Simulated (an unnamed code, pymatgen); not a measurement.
## An unknown phase: cell and symmetry from its lines

Radiation: Cu Kα (mean) X-rays, λ = 1.54184 Å. One phase. It contains Cd and Zn.

Calculated pattern (pymatgen): kinematic powder X-ray diffraction, neutral independent atoms without anomalous dispersion, Lorentz-polarisation factor of an unpolarised beam without monochromator, no thermal factor. Listed are lines of intensity 1 or more between 0° and 80°.

```tsv
2θ (°)	d (Å)	I
26.240	3.3963	6.9
37.448	2.4016	100.0
46.302	1.9609	1.9
53.998	1.6982	16.6
61.003	1.5189	2.5
67.560	1.3865	32.6
79.885	1.2008	10.0
```

Q: What are the crystal system, the lattice parameters and the possible space groups?

Take 1/d² = (2 sin θ/λ)² for each line. The values are whole multiples N of one number, 0.086694 Å⁻², so the metric is cubic with N = h² + k² + l².

| 2θ (°) | 1/d² (Å⁻²) | N | hkl | a = d√N (Å) |
| --- | --- | --- | --- | --- |
| 26.240 | 0.08670 | 1 | 100 | 3.3963 |
| 37.448 | 0.17339 | 2 | 110 | 3.3963 |
| 46.302 | 0.26008 | 3 | 111 | 3.3963 |
| 53.998 | 0.34677 | 4 | 200 | 3.3963 |
| 61.003 | 0.43347 | 5 | 210 | 3.3963 |
| 67.560 | 0.52016 | 6 | 211 | 3.3963 |
| 79.885 | 0.69355 | 8 | 220 | 3.3963 |

Cell: a = 3.3963 Å; volume 39.2 Å³.

In the true structure no condition holds for general hkl: the lattice is primitive. The space group sets no further condition on zones or rows. Absences alone leave P23, Pm-3, P432, P-43m and Pm-3m; intensities must choose among them.

The lines alone don't give the cell's content. In the model, 1 formula unit of ZnCd fills the cell, 19.6 Å³ a site, density 7.54 g/cm³.

Structure used (ZnCd, Pm-3m (no. 221)):

```csv
site,atom,x,y,z
1b,Cd,1/2,1/2,1/2
1a,Zn,0,0,0
```

The structure is made up (other elements in a known structure type) and was relaxed with DFT (PBE) in that symmetry; it need not be stable.

What the underlying runs cost (ZnCd), all on 4 threads of Arm Neoverse V2, shared host:

| program | run | level | atoms | k-mesh | cutoff | wall time |
| --- | --- | --- | --- | --- | --- | --- |
| pymatgen | X-ray powder pattern | – | – | – | – | 1.1 s |
| unnamed code | cell relaxation | PBE | 2 | 8×8×8 | 420 eV | 1.7 s |

[Logs are printed without paths, hosts, clocks, repeated set-up lines and the standing remarks that a program may print on its own settings, such as how far it seeks lower states.]

[A formula made up here can match a known compound.]
